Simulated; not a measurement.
# Stack of 1T-CrSSe under Ta2NS2 MXene, upper layer turned by 180° in a perpendicular field, part 2 of 4

Aim: how the stack of 1T-CrSSe under Ta2NS2 MXene, upper layer turned by 180° screens a field along its normal, and what the field does to its bands. A positive field points along +c.

Plane-wave DFT, PBE+U-D3(BJ), built-in PAW (the session's first sound run).

So far. Step 2 (Relaxation): The lattice constant a goes from 3.140 to 3.297 Å.

**3. Atoms held, field 0**

A sawtooth potential applies the field, turning back in the middle of the vacuum. With the dipole correction the typed value is the field outside the slab. The induced dipole is small, so the SCF threshold is tight.

The cell differs from the one that the last finished run ended in (c 55.593 → 29.267 Å).

input.yaml

```yaml
crystal:
  lattice:
    - [3.2966713503, 0.0, 0.0]
    - [-1.6483356752, 2.8550011373, 0.0]
    - [0.0, 0.0, 29.2667937766]
  atoms:
    - { symbol: Se, position: [0.6666666667, 0.3333333333, 0.3075157487], spin: -0.22 }
    - { symbol: Cr, position: [0.0, 0.0, 0.3654005108], spin: 2.6 }
    - { symbol: S, position: [0.3333333333, 0.6666666667, 0.4104079867], spin: -0.17 }
    - { symbol: S, position: [0.0, 0.0, 0.5067081471], spin: -0.01 }
    - { symbol: Ta, position: [0.6666666667, 0.3333333333, 0.5605828546] }
    - { symbol: "N", position: [0.3333333333, 0.6666666667, 0.5995473182] }
    - { symbol: Ta, position: [0.0, 0.0, 0.6382782081] }
    - { symbol: S, position: [0.6666666667, 0.3333333333, 0.6924842513] }
magnetization:
  spin_polarized: true
kpoints:
  mp_grid: { grid: [18, 18, 1] }
  band_path:
    path: [[0, 0, 0], [0.5, 0, 0], [0.33333333, 0.33333333, 0], [0, 0, 0]]
    npoints: 16
hamiltonian:
  xc: pbe
  dispersion: d3bj
  hubbard: { sites: [{ species: Cr, l: d, u_eff: 2.0 }] }
scf:
  occupations: { method: fermi_dirac, width: 0.05 }
  convergence: { dr2_threshold: 1.0e-10 }
efield:
  axis: 3
  dipole_correction: true
  ramp_position: 0.97
  ramp_width: 0.06
  amplitude: 0
output:
  dos: { projected: true, e_range: [-6, 5] }
  bader: true
  write_potential: true
  write_density: true
  volumetric_format: npy
  elf: true
```

Started as:

```sh
dft run input.yaml --threads 4 --pin off --max-ram 12288MiB --backend cpu --events-out ev --progress --plain --runs-dir out
```

Numbers of over 12 decimals in the logs are rounded to 6 here.

The program printed:

```text
[...]
Crystal: 8 atoms, lattice volume = 275.459 Å³
Basis set: ecut = 420 eV, 5473 PW (Γ)
Bands: 50, of which v1, the nominal top of the filled ones, is band 40 counted from 1 (39 counted from 0)
Symmetry: 6 space group operations
k-points: 37 of 324 (time reversal used)
[...]
Starting moments: Σ|m| = 3 μB on 4 of 8 sites
[...]
SCF iter   1: F=—  HF=-31814.392171 eV  |F-HF|=—  |Δ(HF+E_count)|=         —  Δρ=8.61e-2 (↑8.61e-2 ↓3.46e-2)  dr2=9.81e1  dr2_m=2.65e0  M=0.950 μB ∫|m|=1.744 μB  β_m=0.30  ethr=3.10e-3  p=0.000 e·Å  D=2.69e-6 V/Å  ΔV_dip=-0.00 eV  dr2_dipole=1.82e1  V_vac-E_F(+/−)=5.51/5.51 eV  ⟨swp⟩=9.3  Hψ=17370  notcnv=0  defer=8
efield: sawtooth ramp at fractional position 0.9700 (set: `efield.ramp_position`, or a place that a band, a saddle search or an elastic batch's reference lends), width 0.0600; the density the first Hamiltonian is built on has a dipole p = 0.000 e·Å; the dipole correction subtracts the counter field D = 2.69e-6 V/Å, which shifts the + side's vacuum level by -0.00 eV against the − side's; the planar-averaged density in the ramp window peaks in size at 6.2e-6 e/Å³
[...]
SCF iter   2: F=—  HF=-31811.294775 eV  |F-HF|=—  |Δ(HF+E_count)|=    3.10e0  Δρ=5.05e-2 (↑5.05e-2 ↓3.11e-2)  dr2=4.85e1  dr2_m=3.95e-1  M=2.368 μB ∫|m|=2.941 μB  β_m=0.30  ethr=3.10e-3  p=0.000 e·Å  D=2.79e-6 V/Å  ΔV_dip=-0.00 eV  dr2_dipole=7.80e0  V_vac-E_F(+/−)=6.71/6.71 eV  ⟨swp⟩=4.1  Hψ=9585  notcnv=0  defer=160  κ⁻¹=1.0e0(r=1)
[...]
SCF iter   9: F=—  HF=-31809.865291 eV  |F-HF|=—  |Δ(HF+E_count)|=   4.18e-1  Δρ=8.62e-3 (↑8.62e-3 ↓4.53e-3)  dr2=1.64e1  dr2_m=2.23e-2  M=2.734 μB ∫|m|=3.534 μB  β_m=1.20  ethr=8.27e-5  p=-0.055 e·Å  D=-3.59e-2 V/Å  ΔV_dip=1.05 eV  dr2_dipole=9.10e0  V_vac-E_F(+/−)=5.81/4.76 eV  ⟨swp⟩=4.5  Hψ=8626  notcnv=0  defer=159  κ⁻¹=1.0e0(r=1)
density mixer auto → broyden: no gap read (density of states about μ 0.55 of a free-electron gas's, 38 screened modes)
SCF iter  10: F=—  HF=-31809.464639 eV  |F-HF|=—  |Δ(HF+E_count)|=   4.01e-1  Δρ=1.54e-3 (↑1.54e-3 ↓1.28e-3)  dr2=7.53e-2  dr2_m=4.62e-4  M=2.438 μB ∫|m|=3.516 μB  β_m=1.20  ethr=8.27e-5  p=0.024 e·Å  D=1.61e-2 V/Å  ΔV_dip=-0.47 eV  dr2_dipole=1.17e-3  V_vac-E_F(+/−)=5.13/5.60 eV  ⟨swp⟩=3.6  Hψ=7038  notcnv=0  defer=184  κ⁻¹=1.3e-3(r=2)
[...]
SCF iter  29: F=-31809.479159 eV  HF=-31809.479159 eV  |F-HF|=9.46e-11  |Δ(HF+E_count)|=  2.18e-11  Δρ=2.72e-8 (↑2.54e-8 ↓2.72e-8)  dr2=4.76e-12  dr2_m=8.56e-14  M=2.489 μB ∫|m|=3.535 μB  ethr=1.00e-12  p=0.032 e·Å  D=2.08e-2 V/Å  ΔV_dip=-0.61 eV  dr2_dipole=2.97e-13  V_vac-E_F(+/−)=5.08/5.69 eV  ⟨swp⟩=2.0  Hψ=6879  notcnv=0
SCF 1 converged in 29 iterations: F = -31809.479159 eV  dr2 = 4.76e-12
[...]
this state was not tested for a lower state beside it, because the mixer in use, unlike msr1, does not test its closes by its own steps (another_mixer; see scf.mixing.algorithm and scf.lower_state_search)
NSCF: frozen V_eff on 49 k-points
efield: sawtooth ramp at fractional position 0.9700 (kept from the solve that this one continues, or follows in the run), width 0.0600; the density the first Hamiltonian is built on has a dipole p = 0.032 e·Å; the dipole correction subtracts the counter field D = 2.08e-2 V/Å, which shifts the + side's vacuum level by -0.61 eV against the − side's; the planar-averaged density in the ramp window peaks in size at 6.0e-6 e/Å³
SCF converged after 29 iterations
Magnetization: 2.4895 μB (40.7447 up, 38.2553 down)
Absolute magnetization: 3.5230 μB (∫|ρ↑−ρ↓|, with the PAW one-centre terms)
[...]
Per-site moments (μB) at R_I (Å): [(-0.200323, 1.051079), (2.607137, 0.954807), (-0.170060, 0.954807), (-0.00516988, 1.019534), (0.000552709, 0.915259), (-0.00093919, 0.913813), (-0.00425714, 0.913813), (-0.00154174, 1.022090)]
Free energy (F): -31809.479159 eV
[...]
Internal energy: -31809.457419 eV  (E = F + TS)
E sigma→0 (E₀):  -31809.468289 eV
Entropy (-TS):   -0.021739 eV (-2.717 meV/atom)
Fermi energy:    3.008326 eV
Dipole field:    D = 0.020828 V/Å  (p = 0.031706 e·Å, saw-weighted, corrected)
Work function:   Φ+ = 5.0773 eV   Φ− = 5.6869 eV
Levels:          The Fermi level and band energies are counted from a zero that moves with the ramp; work functions are not
[...]
--- Band table (eV; the first three rows and the last of 74) ---
  k-point 0 ↑: bands = [... 36 lower, 1.6192, 1.8625, 1.8625, 2.4133, 2.8563, 3.7829, 4.3015, 4.3015, ... 6 higher]
  k-point 1 ↑: bands = [... 36 lower, 1.4194, 1.9484, 2.1934, 2.4307, 2.9294, 3.9003, 4.1598, 4.2823, ... 6 higher]
  k-point 2 ↑: bands = [... 36 lower, 1.4619, 1.7127, 2.4045, 2.5468, 3.1157, 3.7897, 4.1744, 4.2143, ... 6 higher]
  k-point 36 ↓: bands = [... 36 lower, 1.0873, 2.8486, 2.8657, 3.5791, 5.5384, 5.5549, 5.9734, 6.0629, ... 6 higher]
Occupation matrices written to <dir>
--- Bader charges: 8 sites ---
  site symbol  charge [e]  shift [e]    m [muB]
     0     Se     -0.5042     0.0005    -0.2297
     1     Cr      1.1874     0.0016     2.8742
     2      S     -0.7201     0.0011    -0.1403
     3      S     -0.8715     0.0026    -0.0033
     4     Ta      1.8089     0.0036     0.0005
     5      N     -1.8093     0.0020    -0.0018
     6     Ta      1.8103     0.0035    -0.0075
     7      S     -0.9017     0.0026    -0.0026
  estimated error of the sums over rays = 6.4e-4 e
```

The job ended after 59 s (4 threads of Intel Xeon Gold 6455B (Sapphire Rapids), shared host; peak memory 1.7 GiB; 3.8 min of CPU time).

The column dr2 measures how far the density is from self-consistency, as an energy; F and HF (Harris–Foulkes) agree once it is small.

Numbers from this step:

* energy at zero smearing: -31809.4683 eV
* total moment: 2.489 μB
* site moments: -0.2003, 2.607, -0.1701, -0.005170, 5.53e-4, -9.39e-4, -0.004257, -0.001542 μB
* work function, upper face: 5.077 eV
* work function, lower face: 5.687 eV
* dipole along the normal: 0.03171 e·Å
* step between the vacuum levels: -0.6095 eV

Running mean over a fixed 2.8 Å (it still follows the layers) of the planar mean; the ramp of the sawtooth is left out. Electron's electrostatic potential energy less the Fermi level against z:

```csv
z (Å),electron's electrostatic potential energy less the Fermi level (eV)
4,5.69
5,5.68
6,5.63
7,4.62
8,1.16
9,-2.51
10,-5.96
11,-6.86
12,-4.23
13,-0.679
14,-1.12
15,-6.41
16,-11.1
17,-12.7
18,-13.0
19,-11.3
20,-7.15
21,-0.993
22,3.43
23,5.00
24,5.07
25,5.08
26,5.08
```

The density of states has structure finer than the step of the table below, so its rows give means over 0.25 eV, whole bins alone (the curve runs from -6 to 1.99 eV). Peaks (eV: height): total -4.100: 9.06, -3.710: 11.3, -2.970: 12.8, -2.660: 10.6, -2.110: 8.01, -2.060: 9.81, -1.970: 8.41; up -5.010: 4.94, -4.100: 6.35, -3.710: 6.61, -2.970: 8.26, -2.660: 5.05, -2.060: 6.39, -1.620: 5.79; down -5.200: 4.44, -3.880: 4.37, -3.710: 4.66, -2.990: 4.64, -2.660: 5.50, -2.110: 4.57, -1.970: 5.85.

Density of states against energy, zero at the Fermi level; means over each step; values in states/eV a cell:

```csv
energy (eV),total,up,down
-5.75,0.973,0.622,0.351
-5.50,3.70,2.18,1.52
-5.25,5.37,2.62,2.75
-5.00,5.17,3.10,2.06
-4.75,3.00,1.16,1.85
-4.50,4.23,2.40,1.83
-4.25,6.34,3.29,3.04
-4.00,5.43,3.18,2.25
-3.75,7.06,3.49,3.57
-3.50,5.61,2.88,2.74
-3.25,6.01,3.04,2.97
-3.00,8.03,4.83,3.20
-2.75,7.37,4.16,3.21
-2.50,5.92,2.66,3.26
-2.25,5.05,2.80,2.25
-2.00,6.64,3.34,3.30
-1.75,5.95,2.49,3.47
-1.50,3.97,2.39,1.58
-1.25,4.39,2.29,2.10
-1.00,4.06,2.29,1.76
-0.75,3.44,2.30,1.14
-0.50,3.86,2.65,1.21
-0.25,3.01,1.99,1.02
0.00,2.64,1.62,1.02
0.25,2.35,1.46,0.891
0.50,2.13,1.27,0.860
0.75,2.15,1.13,1.02
1.00,3.28,1.86,1.42
1.25,4.02,2.16,1.86
1.50,4.81,2.41,2.40
1.75,4.52,2.76,1.76
```

Projected DOS per atom over height of the atomic layer and energy from the Fermi level. Layers: Se Cr S S Ta N Ta S from below.

Ten even steps from '0' (0.03 states/eV) to '9' (1.88 states/eV), each cell a mean:
```
04105050
00009290
10005150
10002030
20002020
21102020
44201010
45201010
45412021
45411011
88611011
67631012
44652024
36573139
23272128
44462027
43552024
52432024
22421012
11353137
01153024
00000000
```
Columns: height of the atomic layer (Å) from 9 to 20.3 (not evenly spaced); rows upwards: energy from the Fermi level (eV) from -5.96 to 1.96.

Projected DOS per atom, spin up over height of the atomic layer and energy from the Fermi level. Layers: Se Cr S S Ta N Ta S from below.

Ten even steps from '0' (0.02 states/eV) to '9' (1.17 states/eV), each cell a mean:
```
14204040
00007170
10104140
20102020
21101010
22101020
47301010
28301010
18301010
27211010
49211010
68221012
25342013
29662127
14152026
25242025
34342013
43321023
12210011
12342135
01242023
00000000
```
Columns: height of the atomic layer (Å) from 9 to 20.3 (not evenly spaced); rows upwards: energy from the Fermi level (eV) from -5.96 to 1.96.

Projected DOS per atom, spin down over height of the atomic layer and energy from the Fermi level. Layers: Se Cr S S Ta N Ta S from below.

Ten even steps from '0' (0.00 states/eV) to '9' (0.99 states/eV), each cell a mean:
```
03005150
00009290
00005150
00002030
10002020
10002020
30001010
40101010
61412021
51411010
95921011
33931012
52852124
21353138
21272127
51563026
51542024
41431024
21431012
00253136
00053023
00000000
```
Columns: height of the atomic layer (Å) from 9 to 20.3 (not evenly spaced); rows upwards: energy from the Fermi level (eV) from -5.96 to 1.96.

Deep bands are left out, so band numbers here count from the lowest band kept and differ from the log's. Electronic bands along the path, in eV, zero at the Fermi level; # counts the bands kept:

```csv
point,up #18,up #19,up #20,up #21,down #15,down #16,down #17,down #18
Γ,-0.59,-0.15,0.77,1.29,-1.15,-0.27,0.74,1.11
halfway,-0.13,0.23,0.64,0.72,-1.10,-0.05,0.23,0.63
M,-0.62,-0.48,0.98,1.61,-1.90,-0.62,0.98,1.60
halfway,-0.75,-0.44,0.99,1.16,-1.85,-1.35,0.99,1.15
K,-0.54,-0.16,-0.14,0.57,-1.92,-0.16,-0.14,0.57
halfway,-0.72,-0.32,0.41,1.35,-0.91,-0.83,-0.73,1.35
Γ,-0.59,-0.15,0.77,1.29,-1.15,-0.27,0.74,1.11
```

Spin density in the ca plane at fractional y = 0.333, with atoms of Se and Ta and S within 0.2 Å of it.

Values in units of 1e-2 e/Å³, 5 rows by 16 columns, each cell a mean:
```
-1.0 -4.1 -1.1  3.2 -0.4 -0.3  0.0  0.0  0.0  0.0  0.0  0.0  0.0  0.0  0.0  0.0
-1.0  1.6 -2.7  0.8 -0.2 -0.1  0.0  0.0  0.1  0.1  0.0  0.0  0.0  0.0  0.0  0.0
-1.0 -4.1 -1.2  2.8 -0.4 -0.3  0.0  0.0  0.0  0.0  0.0  0.0  0.0  0.0  0.0  0.0
-0.3 -1.3  4.8  9.0 -1.0 -0.5  0.0  0.0  0.0  0.0  0.0 -0.1  0.0  0.0  0.0  0.0
-0.2 -1.2  5.4  9.6 -1.0 -0.5  0.0  0.0  0.0  0.0  0.0 -0.1  0.0  0.0  0.0  0.0
```
Columns run along c (16.0 Å, from fractional 0.26 to 0.81 of the cell), rows up along a (3.3 Å). Atoms in or near the plane, at fractional coordinates: Se at (0.31, 0.67), Ta at (0.56, 0.67), S at (0.69, 0.67).

Valence density in the ca plane at fractional y = 0.333, with atoms of Se and Ta and S within 0.2 Å of it. It is the smooth field of the valence electrons, not physical close to the nuclei.

Ten steps, logarithmic in the rise over the least value, from '0' (0 e/Å³) to '9' (28 e/Å³), each cell a mean:
```
00000000000001233211111110000001112343211111
00000000000002467421000000000000124555311111
00000000000012599631000000000000125656411111
00000000000002588621000000000000124565311111
00000000000001345321100100000001113454211111
00000000000000122211111111000011111222111111
00000000000000011111122221100012221111122222
00000000000000001111222221100012221111222222
00000000000000111111111221000011211111121221
```
Columns run along c (16.0 Å, from fractional 0.11 to 0.66 of the cell), rows up along a (3.3 Å). Atoms in or near the plane, at fractional coordinates: Se at (0.31, 0.67), Ta at (0.56, 0.67).

ELF in the ca plane at fractional y = 0.333, with atoms of Se and Ta and S within 0.2 Å of it. It is the smooth field of the valence electrons, not physical close to the nuclei.

Ten even steps from '0' (0.00) to '9' (0.88), each cell a mean:
```
00000000000000247898887411345431013564245422
00000000000001479997578621111100001222476752
00000000000002579984258631000000000111661473
00000000000002479995368631110000000111574662
00000000000001368998788521233310002343367632
00000000000000125777775211467651025776322223
00000000000000001234442112489873037888632245
00000000000000000112221122589973037888642356
00000000000000012456664112478862026887521134
```
Columns run along c (16.0 Å, from fractional 0.06 to 0.61 of the cell), rows up along a (3.3 Å). Atoms in or near the plane, at fractional coordinates: Se at (0.31, 0.67), Ta at (0.56, 0.67).

The work function of the upper face is 5.08 eV.

**4. Atoms held, field 0.1 V/Å**

Changes to input.yaml since step 3:

```diff
@@ -31,8 +31,6 @@
   dipole_correction: true
-  ramp_position: 0.97
-  ramp_width: 0.06
-  amplitude: 0
+  ramp_position: 0.9573
+  ramp_width: 0.0803
+  amplitude: 0.1
 output:
-  dos: { projected: true, e_range: [-6, 5] }
-  bader: true
   write_potential: true
@@ -40,2 +38 @@
   volumetric_format: npy
-  elf: true
```

The program printed:

```text
[...]
Crystal: 8 atoms, lattice volume = 275.459 Å³
Basis set: ecut = 420 eV, 5473 PW (Γ)
Bands: 50, of which v1, the nominal top of the filled ones, is band 40 counted from 1 (39 counted from 0)
Symmetry: 6 space group operations
k-points: 37 of 324 (time reversal used)
[...]
Starting moments: Σ|m| = 3 μB on 4 of 8 sites
[...]
k-point 1 ↑: bands = [... 36 lower, 1.4109, 1.9480, 2.1935, 2.4260, 2.9273, 3.9005, 4.1531, 4.2747, ... 6 higher]
  k-point 2 ↑: bands = [... 36 lower, 1.4504, 1.7117, 2.3977, 2.5465, 3.1147, 3.7822, 4.1752, 4.2066, ... 6 higher]
  k-point 36 ↓: bands = [... 36 lower, 1.0730, 2.8495, 2.8636, 3.5793, 5.5377, 5.5533, 5.9676, 6.0607, ... 6 higher]
Occupation matrices written to <dir>
[key lines of the parts left out:]
SCF converged after 29 iterations
Magnetization: 2.4919 μB (40.7459 up, 38.2541 down)
Free energy (F): -31809.485794 eV
Fermi energy:    3.004151 eV
Dipole field:    D = 0.066352 V/Å  (p = 0.101006 e·Å, saw-weighted, corrected)
```

The job ended after 54 s (4 threads; peak memory 1.6 GiB; 3.3 min of CPU time).

The dipole is 0.101 e·Å, 0.0693 e·Å from its value without field.

**5. Atoms held, field -0.1 V/Å**

Changes to input.yaml since step 4:

```diff
@@ -33,3 +33,3 @@
   ramp_width: 0.0803
-  amplitude: 0.1
+  amplitude: -0.1
 output:
```

The program printed:

```text
[...]
Crystal: 8 atoms, lattice volume = 275.459 Å³
Basis set: ecut = 420 eV, 5473 PW (Γ)
Bands: 50, of which v1, the nominal top of the filled ones, is band 40 counted from 1 (39 counted from 0)
Symmetry: 6 space group operations
k-points: 37 of 324 (time reversal used)
[...]
Starting moments: Σ|m| = 3 μB on 4 of 8 sites
[...]
k-point 1 ↑: bands = [... 36 lower, 1.4243, 1.9452, 2.1897, 2.4317, 2.9279, 3.8963, 4.1629, 4.2862, ... 6 higher]
  k-point 2 ↑: bands = [... 36 lower, 1.4697, 1.7099, 2.4076, 2.5434, 3.1131, 3.7935, 4.1698, 4.2182, ... 6 higher]
  k-point 36 ↓: bands = [... 36 lower, 1.0980, 2.8441, 2.8642, 3.5752, 5.5354, 5.5528, 5.9750, 6.0620, ... 6 higher]
Occupation matrices written to <dir>
[key lines of the parts left out:]
SCF converged after 29 iterations
Magnetization: 2.4871 μB (40.7435 up, 38.2565 down)
Free energy (F): -31809.479454 eV
Fermi energy:    3.008827 eV
Dipole field:    D = -0.024701 V/Å  (p = -0.037601 e·Å, saw-weighted, corrected)
```

It took 44 s on 4 threads; peak memory 1.7 GiB; 2.8 min of CPU time.

The dipole is -0.0376 e·Å, -0.0693 e·Å from its value without field.

**6. Atoms held, field 0.5 V/Å**

Changes to input.yaml since step 5:

```diff
@@ -31,5 +31,5 @@
   dipole_correction: true
-  ramp_position: 0.9573
-  ramp_width: 0.0803
-  amplitude: -0.1
+  ramp_position: 0.9015
+  ramp_width: 0.1919
+  amplitude: 0.5
 output:
```

The program printed:

```text
[...]
Crystal: 8 atoms, lattice volume = 275.459 Å³
Basis set: ecut = 420 eV, 5473 PW (Γ)
Bands: 50, of which v1, the nominal top of the filled ones, is band 40 counted from 1 (39 counted from 0)
Symmetry: 6 space group operations
k-points: 37 of 324 (time reversal used)
[...]
Starting moments: Σ|m| = 3 μB on 4 of 8 sites
[...]
k-point 1 ↑: bands = [... 36 lower, 1.3779, 1.9469, 2.1943, 2.4069, 2.9193, 3.9008, 4.1265, 4.2447, ... 6 higher]
  k-point 2 ↑: bands = [... 36 lower, 1.4054, 1.7085, 2.3705, 2.5460, 3.1109, 3.7523, 4.1761, 4.1781, ... 6 higher]
  k-point 36 ↓: bands = [... 36 lower, 1.0158, 2.8536, 2.8555, 3.5803, 5.5354, 5.5475, 5.9394, 6.0559, ... 6 higher]
Occupation matrices written to <dir>
[key lines of the parts left out:]
SCF converged after 28 iterations
Magnetization: 2.5007 μB (40.7504 up, 38.2496 down)
Free energy (F): -31809.581668 eV
Fermi energy:    2.987926 eV
Dipole field:    D = 0.248598 V/Å  (p = 0.378437 e·Å, saw-weighted, corrected)
```

It took 46 s on 4 threads; peak memory 1.7 GiB; 3 min of CPU time.

The dipole is 0.378 e·Å, 0.347 e·Å from its value without field.

**7. Atoms held, field -0.3 V/Å**

Changes to input.yaml since step 6:

```diff
@@ -31,6 +31,8 @@
   dipole_correction: true
-  ramp_position: 0.9015
-  ramp_width: 0.1919
-  amplitude: 0.5
+  ramp_position: 0.9548
+  ramp_width: 0.0852
+  amplitude: -0.3
 output:
+  dos: { projected: true, e_range: [-6, 5] }
+  bader: true
   write_potential: true
@@ -38 +40,2 @@
   volumetric_format: npy
+  elf: true
```

The program printed:

```text
[...]
Crystal: 8 atoms, lattice volume = 275.459 Å³
Basis set: ecut = 420 eV, 5473 PW (Γ)
Bands: 50, of which v1, the nominal top of the filled ones, is band 40 counted from 1 (39 counted from 0)
Symmetry: 6 space group operations
k-points: 37 of 324 (time reversal used)
[...]
Starting moments: Σ|m| = 3 μB on 4 of 8 sites
[...]
0     Se     -0.4884     0.0005    -0.2334
     1     Cr      1.1868     0.0016     2.8716
     2      S     -0.7198     0.0011    -0.1412
     3      S     -0.8713     0.0026    -0.0033
     4     Ta      1.8090     0.0036     0.0005
     5      N     -1.8093     0.0020    -0.0019
     6     Ta      1.8079     0.0035    -0.0076
     7      S     -0.9149     0.0026    -0.0026
  estimated error of the sums over rays = 6.5e-4 e
[key lines of the parts left out:]
SCF converged after 29 iterations
Magnetization: 2.4820 μB (40.7410 up, 38.2590 down)
Free energy (F): -31809.500834 eV
Fermi energy:    3.010963 eV
Dipole field:    D = -0.115755 V/Å  (p = -0.176212 e·Å, saw-weighted, corrected)
```

The job ended after 58 s (4 threads; peak memory 1.7 GiB; 3.8 min of CPU time).

The dipole is -0.176 e·Å, -0.208 e·Å from its value without field.

(Part 2 of 4 ends here.)

[Logs are printed without paths, hosts, clocks, repeated set-up lines and the standing remarks that a program may print on its own settings, such as how far it seeks lower states.]

[Hosts, paths, dates, database ids (printed as entryN), source tags and the programs' standing remarks are cut or masked in the printed files.]

[Maps of the electrostatic potential energy from the program leave out the sawtooth potential of an applied field or a dipole correction, so their vacuum need not be flat; planar profiles and work functions include it.]
